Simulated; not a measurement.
# Simulated STM of 1T-MnSeTe, 2 layers, AA, part 3 of 3

Wanted: filled- and empty-state images of 1T-MnSeTe, 2 layers, AA.

Plane-wave DFT, LDA, built-in PAW (the session's first sound run).

So far. Step 2 (Relaxing the slab): The lattice constant a goes from 3.637 to 3.441 Å.

**3. Images and spectra (continued)**

Level of this step: plane-wave DFT, LDA, built-in PAW; Tersoff-Hamann images.

Band density in the ca plane at fractional y = 0.000, with atoms of Mn within 0.2 Å of it.

Values in Å⁻³, 5 rows by 16 columns, each cell a mean:
```
0.0 0.0 0.0 0.0 0.0 0.0 0.0 0.0 0.5 0.9 0.0 0.0 0.0 0.0 0.6 0.8
0.0 0.0 0.0 0.0 0.0 0.0 0.0 0.1 0.1 0.1 0.0 0.0 0.0 0.1 0.1 0.1
0.0 0.0 0.0 0.0 0.0 0.0 0.0 0.1 0.0 0.0 0.0 0.0 0.0 0.1 0.0 0.0
0.0 0.0 0.0 0.0 0.0 0.0 0.0 0.1 0.1 0.1 0.0 0.0 0.0 0.1 0.1 0.1
0.0 0.0 0.0 0.0 0.0 0.0 0.0 0.0 0.9 1.5 0.0 0.0 0.0 0.0 1.0 1.3
```
Columns run along c (16.0 Å, from fractional 0.05 to 0.67 of the cell), rows up along a (3.4 Å). Atoms in or near the plane, at fractional coordinates: Mn at (0.39, 0.00), Mn at (0.62, 0.00).

By hand: a state at energy E under a flat barrier decays with κ = 0.512 √(barrier in eV) Å⁻¹. For the window at +0.8 V the mean barrier is 5.27 − (+0.40) = 4.87 eV, so κ = 1.13 Å⁻¹ for states at the zone centre; the fit gives 1.22 Å⁻¹. It is larger, as for states with momentum along the surface, which decay faster.

Over the biases and setpoints the corrugation runs from 0.047 to 0.43 Å.

**4. The same run with other settings**

A run with a changed input: it repeats the earlier run that gave the images with kpoints.mp_grid.grid from [18, 18, 1] to [5, 5, 1]; its output block differs too.

Input file input.yaml:

```yaml
crystal:
  lattice:
    - [3.4412916247, 0.0, 0.0]
    - [-1.7206458123, 2.9802459688, 0.0]
    - [0.0, 0.0, 25.9691977828]
  atoms:
    - { symbol: Te, position: [0.6666666667, 0.3333333333, 0.3273108423], spin: -0.04 }
    - { symbol: Mn, position: [0.0, 0.0, 0.392303062], spin: 2.21 }
    - { symbol: Se, position: [0.3333333333, 0.6666666667, 0.4427372733], spin: -0.04 }
    - { symbol: Te, position: [0.6666666667, 0.3333333333, 0.5569003053], spin: -0.04 }
    - { symbol: Mn, position: [0.0, 0.0, 0.6212814218], spin: 2.32 }
    - { symbol: Se, position: [0.3333333333, 0.6666666667, 0.6726891577], spin: -0.04 }
magnetization:
  spin_polarized: true
kpoints:
  mp_grid: { grid: [5, 5, 1] }
hamiltonian:
  xc: lda
scf:
  occupations: { method: fermi_dirac, width: 0.05 }
  convergence: { dr2_threshold: 1.0e-09 }
  n_extra_bands: 13
efield:
  axis: 3
  dipole_correction: true
  ramp_position: 0.97
  ramp_width: 0.06
output:
  band_densities: [{ e_range: [-2.0, 0] }, { e_range: [0, 2.0] }]
  write_potential: true
  write_density: true
  volumetric_format: npy
```

Started as:

```bash
$ dft run input.yaml --threads 4 --pin off --max-ram 6144MiB --backend cpu --events-out ev --progress --plain --runs-dir out
```

Numbers of over 12 decimals in the logs are rounded to 6 here.

Output:

```text
[...]
Crystal: 6 atoms, lattice volume = 266.337 Å³
Basis set: ecut = 420 eV, 5127 PW (Γ)
Bands: 60, of which v1, the nominal top of the filled ones, is band 47 counted from 1 (46 counted from 0)
Symmetry: 6 space group operations
k-points: 5 of 25 (time reversal used)
[...]
Starting moments: Σ|m| = 4.69 μB on 6 of 6 sites
[...]
SCF iter  22: F=-32104.810683 eV  HF=-32104.810683 eV  |F-HF|=1.09e-11  |Δ(HF+E_count)|=   1.02e-8  Δρ=2.55e-8 (↑2.29e-8 ↓2.55e-8)  dr2=1.68e-11  dr2_m=5.47e-13  M=-0.058 μB ∫|m|=5.201 μB  ethr=1.00e-12  p=-0.034 e·Å  D=-2.28e-2 V/Å  ΔV_dip=0.59 eV  dr2_dipole=3.15e-12  V_vac-E_F(+/−)=5.32/4.73 eV  ⟨swp⟩=1.6  Hψ=1359  notcnv=0
SCF 1 converged in 22 iterations: F = -32104.810683 eV  dr2 = 1.68e-11
[...]
WARN: the starting moments were not kept: 1 of 6 ended reversed and 1 kept their direction, counting a site from 0.1 μB. The largest reversed, site 4 (counted from 0, in the order of the report's site_moments_mub), started with +2.32 μB and closes at -2.3e0 μB in its sphere. The net magnetisation is 5.7e-2 μB in size, at most 3.0e-1 μB: 0.1 of the 4.53 μB that the starting moments counted along their sum add up to, less the 0.16 μB of those counted against it. The SCF closed on another magnetic arrangement than the starting moments describe; that does not show which of the two is lower. To try another start: [rest of the remark cut]
[...]
SCF converged after 22 iterations
Magnetization: -0.0579 μB (46.9711 up, 47.0289 down)
Absolute magnetization: 5.1982 μB (∫|ρ↑−ρ↓|, with the PAW one-centre terms)
[...]
Per-site moments (μB) at R_I (Å): [(-0.029026, 1.075364), (2.201227, 0.981620), (-0.042401, 0.981620), (0.038800, 1.071137), (-2.279433, 0.987399), (0.046127, 0.987399)]
Free energy (F): -32104.810683 eV
[...]
Internal energy: -32104.784065 eV  (E = F + TS)
E sigma→0 (E₀):  -32104.797374 eV
Entropy (-TS):   -0.026618 eV (-4.436 meV/atom)
Fermi energy:    2.868087 eV
Dipole field:    D = -0.022811 V/Å  (p = -0.033575 e·Å, saw-weighted, corrected)
Work function:   Φ+ = 5.3206 eV   Φ− = 4.7283 eV
[...]
--- Band table (eV; the first three rows and the last of 10) ---
  k-point 0 ↑: bands = [... 43 lower, 2.7556, 2.7556, 3.3809, 3.7714, 3.7714, 4.0919, 4.0919, 5.7020, ... 9 higher]
  k-point 1 ↑: bands = [... 43 lower, 1.9573, 2.1579, 2.7476, 2.9062, 3.2409, 3.7353, 4.1117, 4.1292, ... 9 higher]
  k-point 2 ↑: bands = [... 43 lower, 1.2676, 1.7171, 1.8392, 2.0355, 2.5645, 3.6424, 3.8040, 4.1170, ... 9 higher]
  k-point 4 ↓: bands = [... 43 lower, 0.5120, 1.2783, 1.5884, 1.9122, 3.0982, 3.4457, 3.5609, 3.7303, ... 9 higher]
--- Band densities, each state counted as filled ---
  window                                       electrons  max residual (eV)  cut levels
  e_range: [-2, 0]                   4.480000 + 4.720000             2.7e-6           0
  e_range: [0, 2]                    5.480000 + 5.240000             3.4e-4           0
```

Elapsed: 23 s, on 4 threads of Arm Neoverse N1, shared host; peak memory 0.75 GiB; 84 s of CPU time.

| quantity | this run | earlier run | difference |
| --- | --- | --- | --- |
| work function, upper face (eV) | 5.321 | 5.269 | 0.052 |
| work function, lower face (eV) | 4.728 | 4.708 | 0.020 |
| dipole along the normal (e·Å) | -0.03357 | -0.03175 | -0.0018 |
| total moment (μB) | -0.05789 | 4.628 | -4.7 |
| decay constant at -2 V (Å⁻¹) | 1.324 | 1.320 | 0.0037 |
| corrugation at -2 V, setpoint from 3 Å (Å) | 0.3978 | 0.3894 | 0.0084 |
| corrugation at -2 V, setpoint from 3 Å, polarised tip (Å) | 0.4086 | 0.3674 | 0.041 |
| decay constant at +2 V (Å⁻¹) | 1.111 | 1.145 | -0.034 |
| corrugation at +2 V, setpoint from 3 Å (Å) | 0.1844 | 0.2122 | -0.028 |

What moves beyond 0.01 in its unit (for the dipole 0.5 % and 5e-5 e·Å, for corrugations under 0.1 Å a tenth of their size): total moment (-4.69 μB), dipole along the normal (-0.00183 e·Å), work function, upper face (+0.0521 eV), corrugation at -2 V, setpoint from 3 Å, polarised tip (+0.0412 Å) and decay constant at +2 V (-0.0336 Å⁻¹), among others.

The change shows in the results, which are not taken further.

**5. The same run with other settings**

An input spoilt on purpose, to show how the run answers: it repeats the earlier run that gave the images with efield.ramp_position from 0.97 to 0.475, and scf.max_iter set to 50; its output block differs too.

input.yaml, as its differences from that of step 4:

```diff
@@ -15,3 +15,3 @@
 kpoints:
-  mp_grid: { grid: [5, 5, 1] }
+  mp_grid: { grid: [18, 18, 1] }
 hamiltonian:
@@ -22,2 +22,3 @@
   n_extra_bands: 13
+  max_iter: 50
 efield:
@@ -25,3 +26,3 @@
   dipole_correction: true
-  ramp_position: 0.97
+  ramp_position: 0.475
   ramp_width: 0.06
```

Output:

```text
scf.n_extra_bands = 13 over 47 filled bands (N_el = 94.0): the run solves 60 bands
Engine: dft, aarch64-unknown-linux-gnu
Pseudopotentials: kind: paw
Pseudopotential: Te, paw, valence charge 16, recommended cutoff 420 eV (normal), Te.paw
Pseudopotential: Mn, paw, valence charge 15, recommended cutoff 420 eV (normal), Mn.paw
Pseudopotential: Se, paw, valence charge 16, recommended cutoff 420 eV (normal), Se.paw
Functional definition: SPW92
  exchange = slater_x
  correlation = pw_c
Crystal: 6 atoms, lattice volume = 266.337 Å³
Basis set: ecut = 420 eV, 5127 PW (Γ)
Bands: 60, of which v1, the nominal top of the filled ones, is band 47 counted from 1 (46 counted from 0)
Symmetry: 6 space group operations
k-points: 37 of 324 (time reversal used)
Non-local potential: Te, projectors of the file, l = 0: 2, l = 1: 2, l = 2: 2, l = 3: 2
Non-local potential: Mn, projectors of the file, l = 0: 3, l = 1: 2, l = 2: 3, l = 3: 1
Non-local potential: Se, projectors of the file, l = 0: 2, l = 1: 2, l = 2: 3, l = 3: 1
PAW form: soft (Blöchl's): semilocal exchange-correlation on the pseudo side does not see the compensation charge
PAW frozen core: Te, regenerated for the run's functional, and the local potential with it (the file was generated under x = pbe(κ = 0.804, μ = 0.219515), c = pbe(β = 0.066725))
PAW frozen core: Mn, regenerated for the run's functional, and the local potential with it (the file was generated under x = pbe(κ = 0.804, μ = 0.219515), c = pbe(β = 0.066725))
PAW frozen core: Se, regenerated for the run's functional, and the local potential with it (the file was generated under x = pbe(κ = 0.804, μ = 0.219515), c = pbe(β = 0.066725))
PAW one-centre angular grid: Te, 590 points (default); XC on 64 Gauss nodes
PAW one-centre angular grid: Mn, 590 points (default); XC on 64 Gauss nodes
PAW one-centre angular grid: Se, 590 points (default); XC on 64 Gauss nodes
Initial density: superposition of atomic densities (neutral atoms: chi_scale 0, normalization atom)
Starting moments: Σ|m| = 4.69 μB on 6 of 6 sites
Initial wavefunctions: pseudopotential atomic-orbital guess
Functional: x = slater, c = lda
SCF iter   1: F=—  HF=-35050.164066 eV  |F-HF|=—  |Δ(HF+E_count)|=         —  Δρ=6.55e-1 (↑6.55e-1 ↓6.26e-1)  dr2=5.78e4  dr2_m=1.12e1  M=0.158 μB ∫|m|=0.200 μB  β_m=0.31  ethr=3.10e-3  p=-8.220 e·Å  D=-5.58e0 V/Å  ΔV_dip=145.03 eV  dr2_dipole=3.11e5  V_vac-E_F(+/−)=90.51/-36.66 eV  ⟨swp⟩=52.9  Hψ=103531  notcnv=0  defer=437
Mixer restart at iter 1: flushing history
[...]
SCF iter   5: F=—  HF=-47525.864260 eV  |F-HF|=—  |Δ(HF+E_count)|=    1.80e4  Δρ=6.20e-1 (↑6.20e-1 ↓6.10e-1)  dr2=6.75e4  dr2_m=3.53e0  M=0.088 μB ∫|m|=0.147 μB  β_m=0.31  ethr=3.10e-3  p=24.255 e·Å  D=1.65e1 V/Å  ΔV_dip=-427.95 eV  dr2_dipole=3.08e5  V_vac-E_F(+/−)=-32.71/402.28 eV  ⟨swp⟩=42.7  Hψ=83219  notcnv=39  defer=801  κ⁻¹=2.5e-4(r=4)
SCF iter   6: F=—  HF=-35977.188176 eV  |F-HF|=—  |Δ(HF+E_count)|=    1.15e4  Δρ=5.04e-1 (↑5.04e-1 ↓4.93e-1)  dr2=3.75e4  dr2_m=3.34e0  M=0.193 μB ∫|m|=0.201 μB  β_m=0.31  ethr=3.10e-3  p=9.725 e·Å  D=6.61e0 V/Å  ΔV_dip=-171.58 eV  dr2_dipole=1.99e5  V_vac-E_F(+/−)=-28.52/153.45 eV  ⟨swp⟩=20.3  Hψ=64556  notcnv=2  defer=540  κ⁻¹=2.5e-4(r=5)
SCF iter   7: F=—  HF=-35042.681786 eV  |F-HF|=—  |Δ(HF+E_count)|=    9.35e2  Δρ=5.83e-1 (↑5.83e-1 ↓5.80e-1)  dr2=5.75e4  dr2_m=3.10e0  M=0.125 μB ∫|m|=0.144 μB  β_m=0.32  ethr=3.10e-3  p=7.551 e·Å  D=5.13e0 V/Å  ΔV_dip=-133.23 eV  dr2_dipole=2.80e5  V_vac-E_F(+/−)=-33.13/112.86 eV  ⟨swp⟩=22.3  Hψ=41603  notcnv=0  defer=700  κ⁻¹=2.1e-5(r=6)
SCF iter   8: F=—  HF=-43930.425421 eV  |F-HF|=—  |Δ(HF+E_count)|=    8.89e3  Δρ=6.77e-1 (↑6.77e-1 ↓6.74e-1)  dr2=6.23e4  dr2_m=2.57e0  M=0.047 μB ∫|m|=0.130 μB  β_m=0.33  ethr=3.10e-3  p=-18.489 e·Å  D=-1.26e1 V/Å  ΔV_dip=326.22 eV  dr2_dipole=3.28e5  V_vac-E_F(+/−)=274.60/-31.81 eV  ⟨swp⟩=45.2  Hψ=185071  notcnv=105  defer=812  κ⁻¹=1.0e-5(r=7)
SCF iter   9: F=—  HF=-50321.368396 eV  |F-HF|=—  |Δ(HF+E_count)|=    6.39e3  Δρ=6.34e-1 (↑6.34e-1 ↓6.32e-1)  dr2=6.70e4  dr2_m=1.22e0  M=0.095 μB ∫|m|=0.132 μB  β_m=0.32  ethr=3.10e-3  p=-25.810 e·Å  D=-1.75e1 V/Å  ΔV_dip=455.38 eV  dr2_dipole=3.20e5  V_vac-E_F(+/−)=409.57/-25.57 eV  ⟨swp⟩=39.8  Hψ=74156  notcnv=53  defer=855  κ⁻¹=8.0e-6(r=8)
SCF iter  10: F=—  HF=-44695.689558 eV  |F-HF|=—  |Δ(HF+E_count)|=    5.63e3  Δρ=6.19e-1 (↑6.19e-1 ↓6.18e-1)  dr2=6.76e4  dr2_m=1.08e0  M=0.090 μB ∫|m|=0.137 μB  β_m=0.32  ethr=3.10e-3  p=-18.971 e·Å  D=-1.29e1 V/Å  ΔV_dip=334.72 eV  dr2_dipole=3.08e5  V_vac-E_F(+/−)=292.31/-22.93 eV  ⟨swp⟩=31.4  Hψ=55169  notcnv=7  defer=851  κ⁻¹=3.7e-6(r=8)
SCF iter  11: F=—  HF=-41172.696976 eV  |F-HF|=—  |Δ(HF+E_count)|=    3.52e3  Δρ=6.27e-1 (↑6.27e-1 ↓6.25e-1)  dr2=6.52e4  dr2_m=1.22e0  M=0.094 μB ∫|m|=0.119 μB  β_m=0.34  ethr=3.10e-3  p=-14.823 e·Å  D=-1.01e1 V/Å  ΔV_dip=261.54 eV  dr2_dipole=3.09e5  V_vac-E_F(+/−)=218.70/-23.68 eV  ⟨swp⟩=20.7  Hψ=32007  notcnv=0  defer=737  κ⁻¹=8.9e-7(r=8)
SCF iter  12: F=—  HF=-45816.668147 eV  |F-HF|=—  |Δ(HF+E_count)|=    4.64e3  Δρ=6.06e-1 (↑6.06e-1 ↓6.04e-1)  dr2=7.42e4  dr2_m=8.32e-1  M=0.154 μB ∫|m|=0.171 μB  β_m=0.33  ethr=3.10e-3  p=-19.952 e·Å  D=-1.36e1 V/Å  ΔV_dip=352.03 eV  dr2_dipole=2.94e5  V_vac-E_F(+/−)=313.73/-20.30 eV  ⟨swp⟩=40.2  Hψ=72314  notcnv=46  defer=865  κ⁻¹=2.6e-7(r=8)
SCF iter  13: F=—  HF=-32743.848213 eV  |F-HF|=—  |Δ(HF+E_count)|=    1.31e4  Δρ=3.76e-1 (↑3.76e-1 ↓3.40e-1)  dr2=5.60e3  dr2_m=2.43e1  M=2.913 μB ∫|m|=5.296 μB  β_m=0.45  ethr=3.10e-3  p=0.142 e·Å  D=9.65e-2 V/Å  ΔV_dip=-2.51 eV  dr2_dipole=5.23e3  V_vac-E_F(+/−)=7.44/23.82 eV  ⟨swp⟩=23.9  Hψ=112853  notcnv=0  defer=438  κ⁻¹=2.0e-7(r=8)
SCF iter  14: F=—  HF=-33685.942742 eV  |F-HF|=—  |Δ(HF+E_count)|=    9.42e2  Δρ=3.98e-1 (↑3.79e-1 ↓3.98e-1)  dr2=2.10e4  dr2_m=1.75e0  M=0.072 μB ∫|m|=0.123 μB  β_m=0.43  ethr=3.10e-3  p=5.224 e·Å  D=3.55e0 V/Å  ΔV_dip=-92.18 eV  dr2_dipole=1.25e5  V_vac-E_F(+/−)=-27.22/77.76 eV  ⟨swp⟩=28.6  Hψ=97621  notcnv=0  defer=575  κ⁻¹=1.8e-7(r=8)
```

Elapsed: 10 min, on 4 threads; peak memory 1.2 GiB.

Residual by cycle:

cycle, log10 residual and a bar from the least value:
```
        1        4.8 #########################
        2        5.0 ##############################
        3        4.9 ###########################
        5        4.8 ##########################
        6        4.6 ####################
        7        4.8 #########################
        8        4.8 ##########################
        9        4.8 ##########################
       10        4.8 ###########################
       12        4.9 ###########################
       13        3.7 
       14        4.3 ##############
```

The run was cut off at its time limit.

After 14 cycles the residual stands at 21028.

The fault put into the input: the ramp among the atoms.

**6. Summary of results**

```yaml
work_function: 5.27 eV
filled_states_sample_bias_minus_0p8_v_setpoint_the_mean_density_at_3_a: corrugation 0.27 Å, highest over Se
filled_states_sample_bias_minus_0p8_v_setpoint_the_mean_density_at_4p5_a: corrugation 0.074 Å, highest over Se
filled_states_sample_bias_minus_2_v_setpoint_the_mean_density_at_3_a: corrugation 0.39 Å, highest over Se
filled_states_sample_bias_minus_2_v_setpoint_the_mean_density_at_4p5_a: corrugation 0.11 Å, highest over Se
filled_states_sample_bias_minus_3_v_setpoint_the_mean_density_at_3_a: corrugation 0.43 Å, highest over Se
filled_states_sample_bias_minus_3_v_setpoint_the_mean_density_at_4p5_a: corrugation 0.13 Å, highest over Se
empty_states_sample_bias_plus_0p8_v_setpoint_the_mean_density_at_3_a: corrugation 0.31 Å, highest over Se
empty_states_sample_bias_plus_0p8_v_setpoint_the_mean_density_at_4p5_a: corrugation 0.086 Å, highest over Se
empty_states_sample_bias_plus_2_v_setpoint_the_mean_density_at_3_a: corrugation 0.21 Å, highest over Se
empty_states_sample_bias_plus_2_v_setpoint_the_mean_density_at_4p5_a: corrugation 0.051 Å, highest over Se
empty_states_sample_bias_plus_3_v_setpoint_the_mean_density_at_3_a: corrugation 0.17 Å, highest over Se
empty_states_sample_bias_plus_3_v_setpoint_the_mean_density_at_4p5_a: corrugation 0.047 Å, highest over Se
```

The bright spots lie over Se in the filled states and over Se in the empty states, with corrugations from 0.047 to 0.43 Å. Between 3 and 5 Å the density falls as exp(−2κz) with κ from 1.10 to 1.35 Å⁻¹, so the current drops by a factor of 9.0 to 15 per ångström. A spin-polarised tip changes the corrugation; over all biases run the largest change is from 0.27 to 0.24 Å. The Tersoff-Hamann model takes an s-wave tip and leaves out forces between tip and sample. The magnetic order is the one reached from the typed start; other orders were not compared. Spin-orbit coupling is left out, which matters for the bands of elements this heavy.

[Logs are printed without paths, hosts, clocks, repeated set-up lines and the standing remarks that a program may print on its own settings, such as how far it seeks lower states.]

[Hosts, paths, dates, database ids (printed as entryN), source tags and the programs' standing remarks are cut or masked in the printed files.]
